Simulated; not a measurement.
# Simulated STM of Pt(110)-(1x2)-Se, hollow site

Aim: Tersoff-Hamann images and vacuum spectra of Pt(110)-(1x2)-Se, hollow site.

Method: plane-wave DFT, PBEsol, built-in PAW, in the first sound run; inputs show where later runs differ.

## 1. Set-up

The cell holds 11 atoms: 10 Pt and 1 Se. Cell: a = 7.840 Å, b = 2.772 Å, c = 23.570 Å, α = 90.0°, β = 90.0°, γ = 90.0°. Vacuum lies along c.

## 2. Relaxing the slab

The structure is relaxed first, because levels and dipoles at a surface follow the positions of the outer atoms.

input.yaml

```yaml
crystal:
  lattice:
    - [7.84, 0.0, 0.0]
    - [0.0, 2.7718585823, 0.0]
    - [0.0, 0.0, 23.5700426489]
  atoms:
    - { symbol: Pt, position: [0.0, 0.0, 0.3606272643] }
    - { symbol: Pt, position: [0.5, 0.0, 0.3606272643] }
    - { symbol: Pt, position: [0.25, 0.5, 0.4194277218] }
    - { symbol: Pt, position: [0.75, 0.5, 0.4194277218] }
    - { symbol: Pt, position: [0.0, 0.0, 0.4782281793] }
    - { symbol: Pt, position: [0.5, 0.0, 0.4782281793] }
    - { symbol: Pt, position: [0.25, 0.5, 0.5370286368] }
    - { symbol: Pt, position: [0.75, 0.5, 0.5370286368] }
    - { symbol: Pt, position: [0.0, 0.0, 0.5958290943] }
    - { symbol: Pt, position: [0.5, 0.0, 0.5958290943] }
    - { symbol: Se, position: [0.25, 0.5, 0.6393727357] }
kpoints:
  mp_grid: { grid: [4, 10, 1] }
hamiltonian:
  xc: pbesol
scf:
  occupations: { method: fermi_dirac, width: 0.1 }
  convergence: { dr2_threshold: 1.0e-08 }
efield:
  axis: 3
  dipole_correction: true
  ramp_position: 0.97
  ramp_width: 0.06
relax:
  f_tol: 0.015
  max_steps: 90
  constraints: [{ sites: [0, 1, 2, 3] }]
output:
  write_potential: true
  write_density: true
  volumetric_format: npy
```

Launch:

```
> dft run input.yaml --threads 4 --pin off --max-ram 6144MiB --backend cpu --events-out ev --progress --plain --runs-dir out
```

Numbers of over 12 decimals in the logs are rounded to 6 here.

Log:

```text
Engine: dft, x86_64-unknown-linux-gnu
Pseudopotentials: kind: paw
Pseudopotential: Pt, paw, valence charge 18, recommended cutoff 420 eV (normal), Pt.paw
Pseudopotential: Se, paw, valence charge 16, recommended cutoff 420 eV (normal), Se.paw
Functional definition: PBEsol
  exchange = pbesol_x
  correlation = pbesol_c
Crystal: 11 atoms, lattice volume = 512.209 Å³
Basis set: ecut = 420 eV, 10001 PW (Γ), exchange–correlation on 108×40×320 points (8 copies of the dense FFT grid, shifted against one another)
Bands: 118, of which v1, the nominal top of the filled ones, is band 98 counted from 1 (97 counted from 0)
Symmetry: 4 space group operations
Space group: Pmm2 (ITA 25), of the structure as read, at distance tolerance 8.0e-5 Å
k-points: 18 of 40
Non-local potential: Pt, projectors of the file, l = 0: 3, l = 1: 2, l = 2: 2, l = 3: 1
Non-local potential: Se, projectors of the file, l = 0: 2, l = 1: 2, l = 2: 3, l = 3: 1
PAW form: soft (Blöchl's): semilocal exchange-correlation on the pseudo side does not see the compensation charge
PAW frozen core: Pt, regenerated for the run's functional, and the local potential with it (the file was generated under x = pbe(κ = 0.804, μ = 0.219515), c = pbe(β = 0.066725))
PAW frozen core: Se, regenerated for the run's functional, and the local potential with it (the file was generated under x = pbe(κ = 0.804, μ = 0.219515), c = pbe(β = 0.066725))
PAW one-centre angular grid: Pt, 590 points (default); XC on 64 Gauss nodes
PAW one-centre angular grid: Se, 590 points (default); XC on 64 Gauss nodes
Initial density: superposition of atomic densities (neutral atoms: chi_scale 0, normalization atom), corrected by the library's trained network
Initial wavefunctions: pseudopotential atomic-orbital guess
Functional: x = pbesol(κ = 0.804, μ = 0.123457), c = pbesol(β = 0.046)
SCF iter   1: F=—  HF=-129257.696193 eV  |F-HF|=—  |Δ(HF+E_count)|=         —  Δρ=9.50e-3  dr2=4.61e0  ethr=1.77e-3  p=0.047 e·Å  D=1.66e-2 V/Å  ΔV_dip=-0.39 eV  dr2_dipole=1.49e0  V_vac-E_F(+/−)=4.65/5.04 eV  ⟨swp⟩=7.5  Hψ=9077  notcnv=0  defer=69
efield: sawtooth ramp at fractional position 0.9700 (set: `efield.ramp_position`, or a place that a band, a saddle search or an elastic batch's reference lends), width 0.0600; the density the first Hamiltonian is built on has a dipole p = 0.047 e·Å; the dipole correction subtracts the counter field D = 1.66e-2 V/Å, which shifts the + side's vacuum level by -0.39 eV against the − side's; the planar-averaged density in the ramp window peaks in size at 7.1e-6 e/Å³
preconditioner: auto → LDOS  [metal: Δε(μ)=0.005 eV  Ē_g=7.407 eV  σ=0.100 eV  W_gap=0.01  n_scr=82 (ndim 8)  ℏωp=16.9 eV  f_vac=0.614  D(μ)=17.19/eV (n_scr^D=126)  β→1.0]
SCF iter   2: F=—  HF=-129257.605114 eV  |F-HF|=—  |Δ(HF+E_count)|=   9.11e-2  Δρ=4.29e-3  dr2=1.51e-1  ethr=1.77e-3  p=0.075 e·Å  D=2.66e-2 V/Å  ΔV_dip=-0.63 eV  dr2_dipole=1.59e-2  V_vac-E_F(+/−)=4.71/5.34 eV  ⟨swp⟩=2.1  Hψ=2609  notcnv=0  defer=114
SCF iter   3: F=—  HF=-129257.598257 eV  |F-HF|=—  |Δ(HF+E_count)|=   6.86e-3  Δρ=2.38e-3  dr2=6.52e-2  ethr=7.69e-5  p=0.076 e·Å  D=2.68e-2 V/Å  ΔV_dip=-0.63 eV  dr2_dipole=1.13e-2  V_vac-E_F(+/−)=4.69/5.32 eV  ⟨swp⟩=2.7  Hψ=4223  notcnv=0  defer=116
SCF iter   4: F=—  HF=-129257.590700 eV  |F-HF|=—  |Δ(HF+E_count)|=   7.56e-3  Δρ=4.70e-4  dr2=2.39e-3  ethr=3.33e-5  p=0.081 e·Å  D=2.86e-2 V/Å  ΔV_dip=-0.67 eV  dr2_dipole=1.41e-5  V_vac-E_F(+/−)=4.70/5.38 eV  ⟨swp⟩=2.0  Hψ=2810  notcnv=0  defer=116
SCF iter   5: F=—  HF=-129257.591076 eV  |F-HF|=—  |Δ(HF+E_count)|=   3.76e-4  Δρ=1.93e-4  dr2=8.05e-4  ethr=1.22e-6  p=0.082 e·Å  D=2.90e-2 V/Å  ΔV_dip=-0.68 eV  dr2_dipole=1.02e-6  V_vac-E_F(+/−)=4.70/5.39 eV  ⟨swp⟩=2.0  Hψ=3039  notcnv=0  defer=116
SCF iter   6: F=—  HF=-129257.591057 eV  |F-HF|=—  |Δ(HF+E_count)|=   1.85e-5  Δρ=9.85e-5  dr2=1.29e-4  ethr=4.10e-7  p=0.083 e·Å  D=2.94e-2 V/Å  ΔV_dip=-0.69 eV  dr2_dipole=8.04e-7  V_vac-E_F(+/−)=4.70/5.39 eV  ⟨swp⟩=2.0  Hψ=2952  notcnv=0  defer=116
SCF iter   7: F=—  HF=-129257.591042 eV  |F-HF|=—  |Δ(HF+E_count)|=   1.50e-5  Δρ=4.78e-5  dr2=2.83e-5  ethr=6.58e-8  p=0.083 e·Å  D=2.95e-2 V/Å  ΔV_dip=-0.70 eV  dr2_dipole=3.79e-8  V_vac-E_F(+/−)=4.70/5.40 eV  ⟨swp⟩=2.1  Hψ=2933  notcnv=0  defer=116
SCF iter   8: F=—  HF=-129257.591051 eV  |F-HF|=—  |Δ(HF+E_count)|=   8.74e-6  Δρ=2.20e-5  dr2=5.69e-6  ethr=1.44e-8  p=0.084 e·Å  D=2.96e-2 V/Å  ΔV_dip=-0.70 eV  dr2_dipole=7.50e-8  V_vac-E_F(+/−)=4.70/5.40 eV  ⟨swp⟩=2.0  Hψ=2925  notcnv=0  defer=116
SCF iter   9: F=—  HF=-129257.591055 eV  |F-HF|=—  |Δ(HF+E_count)|=   3.79e-6  Δρ=1.14e-5  dr2=1.42e-6  ethr=2.90e-9  p=0.084 e·Å  D=2.96e-2 V/Å  ΔV_dip=-0.70 eV  dr2_dipole=1.19e-11  V_vac-E_F(+/−)=4.70/5.40 eV  ⟨swp⟩=2.0  Hψ=2974  notcnv=0  defer=114
SCF iter  10: F=—  HF=-129257.591055 eV  |F-HF|=—  |Δ(HF+E_count)|=   4.73e-7  Δρ=5.62e-6  dr2=3.69e-7  ethr=7.26e-10  p=0.084 e·Å  D=2.96e-2 V/Å  ΔV_dip=-0.70 eV  dr2_dipole=3.47e-9  V_vac-E_F(+/−)=4.70/5.40 eV  ⟨swp⟩=2.2  Hψ=2856  notcnv=0  defer=114
SCF iter  11: F=—  HF=-129257.591056 eV  |F-HF|=—  |Δ(HF+E_count)|=   2.58e-7  Δρ=1.59e-6  dr2=3.20e-8  ethr=1.88e-10  p=0.084 e·Å  D=2.96e-2 V/Å  ΔV_dip=-0.70 eV  dr2_dipole=5.99e-10  V_vac-E_F(+/−)=4.70/5.40 eV  ⟨swp⟩=1.9  Hψ=2308  notcnv=0  defer=114
SCF iter  12: F=-129257.591056 eV  HF=-129257.591056 eV  |F-HF|=3.46e-8  |Δ(HF+E_count)|=   8.44e-8  Δρ=5.57e-7  dr2=2.71e-9  ethr=5.10e-12  p=0.084 e·Å  D=2.96e-2 V/Å  ΔV_dip=-0.70 eV  dr2_dipole=4.53e-14  V_vac-E_F(+/−)=4.70/5.40 eV  ⟨swp⟩=9.8  Hψ=14259  notcnv=0
SCF 1 converged in 12 iterations: F = -129257.591056 eV  dr2 = 2.71e-9
  greatest PAW one-centre occupation: 1.000 electrons in one spin orbital (limit 2), on the Se atom at site 10 (counted from 0), in its partial waves of l = 2
relax step   1: F+E_penalty+E_count = -129257.59105586 eV  Δ(F+E_penalty+E_count) = +0.000e0 eV  max|allowed force component| = 1.089e0 eV/Å  Δτ_max = 0.0000 Å  (12 SCF iters, accepted)
Initial density: handed on by an earlier stage of this run
Initial wavefunctions: those handed on with the density
iter 1 solved again at ethr=1.44e-4 eV; its pass at ethr=3.10e-3 eV (dr2=2.83e-1 eV) is discarded
SCF iter   1: F=—  HF=-129257.758895 eV  |F-HF|=—  |Δ(HF+E_count)|=         —  Δρ=8.15e-3  dr2=2.84e-1  ethr=1.44e-4  p=0.084 e·Å  D=2.96e-2 V/Å  ΔV_dip=-0.70 eV  dr2_dipole=2.71e-2  V_vac-E_F(+/−)=4.71/5.41 eV  ⟨swp⟩=2.0  Hψ=7989  notcnv=0  defer=106
[...]
SCF iter  10: F=-129257.747912 eV  HF=-129257.747912 eV  |F-HF|=1.05e-8  |Δ(HF+E_count)|=   4.47e-8  Δρ=6.63e-7  dr2=4.33e-9  ethr=5.10e-12  p=0.073 e·Å  D=2.57e-2 V/Å  ΔV_dip=-0.60 eV  dr2_dipole=2.94e-11  V_vac-E_F(+/−)=4.79/5.39 eV  ⟨swp⟩=9.2  Hψ=13624  notcnv=0
SCF 3 converged in 10 iterations: F = -129257.747912 eV  dr2 = 4.33e-9
relax step   3: F+E_penalty+E_count = -129257.74791189 eV  Δ(F+E_penalty+E_count) = -2.790e-2 eV  max|allowed force component| = 1.782e-1 eV/Å  Δτ_max = 0.0417 Å  (10 SCF iters, accepted)
[...]
relax step   4: F+E_penalty+E_count = -129257.75202790 eV  Δ(F+E_penalty+E_count) = -4.116e-3 eV  max|allowed force component| = 2.983e-2 eV/Å  Δτ_max = 0.0242 Å  (9 SCF iters, accepted)
SCF iter   1: F=—  HF=-129257.752496 eV  |F-HF|=—  |Δ(HF+E_count)|=         —  Δρ=4.99e-4  dr2=1.67e-3  ethr=2.67e-6  p=0.072 e·Å  D=2.55e-2 V/Å  ΔV_dip=-0.60 eV  dr2_dipole=2.61e-4  V_vac-E_F(+/−)=4.80/5.40 eV  ⟨swp⟩=2.9  Hψ=4027  notcnv=0  defer=123
efield: sawtooth ramp at fractional position 0.9700 (set: `efield.ramp_position`, or a place that a band, a saddle search or an elastic batch's reference lends), width 0.0600; the density the first Hamiltonian is built on has a dipole p = 0.072 e·Å; the dipole correction subtracts the counter field D = 2.55e-2 V/Å, which shifts the + side's vacuum level by -0.60 eV against the − side's; the planar-averaged density in the ramp window peaks in size at 5.0e-6 e/Å³
preconditioner: auto → LDOS  [metal: Δε(μ)=0.025 eV  Ē_g=7.411 eV  σ=0.100 eV  W_gap=0.06  n_scr=82 (ndim 8)  ℏωp=16.9 eV  f_vac=0.612  D(μ)=16.68/eV (n_scr^D=110)  β→1.0]
SCF iter   2: F=—  HF=-129257.752370 eV  |F-HF|=—  |Δ(HF+E_count)|=   1.26e-4  Δρ=2.27e-4  dr2=4.22e-4  ethr=8.50e-7  p=0.072 e·Å  D=2.54e-2 V/Å  ΔV_dip=-0.60 eV  dr2_dipole=1.23e-5  V_vac-E_F(+/−)=4.80/5.40 eV  ⟨swp⟩=2.2  Hψ=3829  notcnv=0  defer=121
SCF iter   3: F=—  HF=-129257.752278 eV  |F-HF|=—  |Δ(HF+E_count)|=   9.24e-5  Δρ=8.75e-5  dr2=1.34e-4  ethr=2.15e-7  p=0.072 e·Å  D=2.56e-2 V/Å  ΔV_dip=-0.60 eV  dr2_dipole=7.75e-6  V_vac-E_F(+/−)=4.80/5.40 eV  ⟨swp⟩=2.4  Hψ=3455  notcnv=0  defer=121
SCF iter   4: F=—  HF=-129257.752265 eV  |F-HF|=—  |Δ(HF+E_count)|=   1.32e-5  Δρ=3.38e-5  dr2=1.13e-5  ethr=6.85e-8  p=0.072 e·Å  D=2.55e-2 V/Å  ΔV_dip=-0.60 eV  dr2_dipole=1.06e-6  V_vac-E_F(+/−)=4.80/5.40 eV  ⟨swp⟩=2.0  Hψ=2970  notcnv=0  defer=121
SCF iter   5: F=—  HF=-129257.752363 eV  |F-HF|=—  |Δ(HF+E_count)|=   9.88e-5  Δρ=1.06e-5  dr2=1.65e-6  ethr=5.79e-9  p=0.072 e·Å  D=2.55e-2 V/Å  ΔV_dip=-0.60 eV  dr2_dipole=1.17e-7  V_vac-E_F(+/−)=4.80/5.40 eV  ⟨swp⟩=2.1  Hψ=3176  notcnv=0  defer=121
SCF iter   6: F=—  HF=-129257.752364 eV  |F-HF|=—  |Δ(HF+E_count)|=   6.18e-7  Δρ=4.42e-6  dr2=1.96e-7  ethr=8.42e-10  p=0.072 e·Å  D=2.55e-2 V/Å  ΔV_dip=-0.60 eV  dr2_dipole=2.11e-9  V_vac-E_F(+/−)=4.80/5.40 eV  ⟨swp⟩=2.0  Hψ=2945  notcnv=0  defer=121
SCF iter   7: F=—  HF=-129257.752364 eV  |F-HF|=—  |Δ(HF+E_count)|=   1.70e-7  Δρ=1.53e-6  dr2=3.82e-8  ethr=9.98e-11  p=0.072 e·Å  D=2.55e-2 V/Å  ΔV_dip=-0.60 eV  dr2_dipole=8.09e-10  V_vac-E_F(+/−)=4.80/5.40 eV  ⟨swp⟩=2.0  Hψ=2981  notcnv=0  defer=121
SCF iter   8: F=-129257.752364 eV  HF=-129257.752364 eV  |F-HF|=8.38e-9  |Δ(HF+E_count)|=   3.89e-8  Δρ=7.05e-7  dr2=8.05e-9  ethr=5.10e-12  p=0.072 e·Å  D=2.55e-2 V/Å  ΔV_dip=-0.60 eV  dr2_dipole=2.17e-10  V_vac-E_F(+/−)=4.80/5.40 eV  ⟨swp⟩=9.7  Hψ=14143  notcnv=0
SCF 5 converged in 8 iterations: F = -129257.752364 eV  dr2 = 8.05e-9
relax step   5: F+E_penalty+E_count = -129257.75236417 eV  Δ(F+E_penalty+E_count) = -3.363e-4 eV  max|allowed force component| = 8.465e-3 eV/Å  Δτ_max = 0.0075 Å  (8 SCF iters, accepted)
NSCF: frozen V_eff on 18 k-points
the band table was solved once a step of the walk had ended and its energy, with any forces and stress, was formed, with the checks that follow a solve (11352 applications of the Hamiltonian). They found nothing against the state; the energy, forces and stress were not computed again (output.eigenvalues in the input reference)
WARN: The output density's exchange-correlation potential varies sharply where the density is thin. Do not read a vacuum level from v_tot or v_xc, or from such a field of the output density. On a cell that repeats whose density bears no net charge and no dipole along the vacuum's axis use v_es (v_loc + v_h of the components); under efield.dipole_correction with no amplitude use v_es + v_field, which holds any externa [...]
SCF converged after 8 iterations
Free energy (F): -129257.752364 eV
Harris-Foulkes:  -129257.752364 eV  (|F-HF|=8.38e-9)
Internal energy: -129257.211228 eV  (E = F + TS)
E sigma→0 (E₀):  -129257.481796 eV
Entropy (-TS):   -0.541136 eV (-49.194 meV/atom)
Fermi energy:    3.849989 eV
Dipole field:    D = 0.025528 V/Å  (p = 0.072262 e·Å, saw-weighted, corrected)
Work function:   Φ+ = 4.7986 eV   Φ− = 5.4003 eV
Levels:          The Fermi level and band energies are counted from a zero that moves with the ramp; work functions are not
--- Per-component energies (eV) ---
  E_band       = -5219.888463
  E_kinetic    = 6489.993753
  E_local      = -306789.409816  (includes V_loc(G=0)·N_el)
  E_nonlocal   = 1445.598094
  E_hartree    = 149720.847628
  E_xc         = -2697.757199
  E_vxc        = -3110.080062  (∫ρ·V_xc dr)
  E_paw        = -95035.004088  (= ΣΔE_a)
  E_vpaw       = -2698.590864  (= ΣTr[D̂ρ^β])
  E_aug_tail   = 0.001296  (compensation charges beyond the density's cutoff)
  E_efield     = 0.000922  (sawtooth field / dipole correction)
  E_vefield    = 0.918508  (∫n·V_field dr)
  E_ewald      = 117604.639920
  E_core_change = 3.878262  (= ΣΔE_core)
  E_smearing   = -0.541136  (= −TS)
  E_closure    = -0.000000  (closes the sum)
  Σ components = -129257.752364   (vs F -129257.752364, Δ=0.00e0)
--- Forces (eV/Å), atoms counted from 1 ---
  atom   1  Pt    -0.00167522     0.00000000     0.97675426
  atom   2  Pt     0.00167522     0.00000000     0.97675426
  atom   3  Pt     0.00000000     0.00000000    -1.09352188
  atom   4  Pt     0.00000000     0.00000000    -0.85127835
  atom   5  Pt    -0.00649812     0.00000000     0.00170958
  atom   6  Pt     0.00649812     0.00000000     0.00170958
  atom   7  Pt     0.00000000     0.00000000    -0.00590340
  atom   8  Pt     0.00000000     0.00000000    -0.00654166
  atom   9  Pt    -0.00427601     0.00000000    -0.00406995
  atom  10  Pt     0.00427601     0.00000000    -0.00406995
  atom  11  Se     0.00000000     0.00000000     0.00846519
  max |Σ_I F_I| component: 7.67e-6 eV/Å
--- Band table (eV; the first three rows and the last of 18) ---
  k-point 0: bands = [... 94 lower, 3.4420, 3.5078, 3.5240, 3.5688, 3.6584, 3.7334, 3.7860, 3.8628, ... 16 higher]
  k-point 1: bands = [... 94 lower, 3.2313, 3.2953, 3.3811, 3.4142, 3.6838, 3.8692, 3.9129, 4.0401, ... 16 higher]
  k-point 2: bands = [... 94 lower, 3.1635, 3.2695, 3.3745, 3.4140, 3.7229, 4.0796, 4.1645, 4.3137, ... 16 higher]
  k-point 17: bands = [... 94 lower, 4.0451, 4.0930, 4.2092, 4.6338, 4.7310, 5.9009, 5.9409, 5.9525, ... 16 higher]
--- Relaxed structure (5 steps of the walk, 5 accepted, 0 SCFs on fresh bases) ---
  F+E_penalty+E_count = -129257.75236417 eV   max|allowed force component| = 8.465e-3 eV/Å
  atoms:
    - { symbol: Pt, position: [0.0, 0.0, 0.360627] }
    - { symbol: Pt, position: [0.5, 0.0, 0.360627] }
    - { symbol: Pt, position: [0.25, 0.5, 0.4194277218] }
    - { symbol: Pt, position: [0.75, 0.5, 0.4194277218] }
    - { symbol: Pt, position: [-0.00857828, 0.0, 0.478146] }
    - { symbol: Pt, position: [0.508578, 0.0, 0.478146] }
    - { symbol: Pt, position: [0.25, 0.5, 0.533309] }
    - { symbol: Pt, position: [0.75, 0.5, 0.545719] }
    - { symbol: Pt, position: [0.00233125, 0.0, 0.597366] }
    - { symbol: Pt, position: [0.497669, 0.0, 0.597366] }
    - { symbol: Se, position: [0.25, 0.5, 0.640852] }
```

It took 95 s on 4 threads of AMD EPYC 9R14 (Zen 4), shared host; peak memory 1.9 GiB; 6.1 min of CPU time.

The steps of the relaxation:

```
step  energy less that of the first step (eV)  largest force component (eV/Å)
   1                                   0.0000                          1.0890
   2                                  -0.1290                          0.4475
   3                                  -0.1569                          0.1782
   4                                  -0.1610                          0.0298
   5                                  -0.1613                          0.0085
```

The run keeps the 4 symmetry operations that it works with, so distortions that break them were not tested.

The atoms that moved most (Å):

```
atom      dx     dy      dz  length
 Pt8   0.000  0.000   0.205   0.205
 Pt7   0.000  0.000  -0.088   0.088
 Pt5  -0.067  0.000  -0.002   0.067
 Pt6   0.067  0.000  -0.002   0.067
Pt10  -0.018  0.000   0.036   0.041
 Pt9   0.018  0.000   0.036   0.041
Se11   0.000  0.000   0.035   0.035
```

This step gave:

* energy at zero smearing: -129257.4818 eV
* work function, upper face: 4.799 eV
* work function, lower face: 5.400 eV
* dipole along the normal: 0.07226 e·Å
* step between the vacuum levels: -0.6017 eV

The relaxation took 5 steps and lowered the energy by 0.16 eV; the largest force on the free atoms ends at 0.0085 eV/Å.

The work function of the upper face is 4.80 eV.

(Continued in part 2 of 4.)

[Logs are printed without paths, hosts, clocks, repeated set-up lines and the standing remarks that a program may print on its own settings, such as how far it seeks lower states.]

[Hosts, paths, dates, database ids (printed as entryN), source tags and the programs' standing remarks are cut or masked in the printed files.]
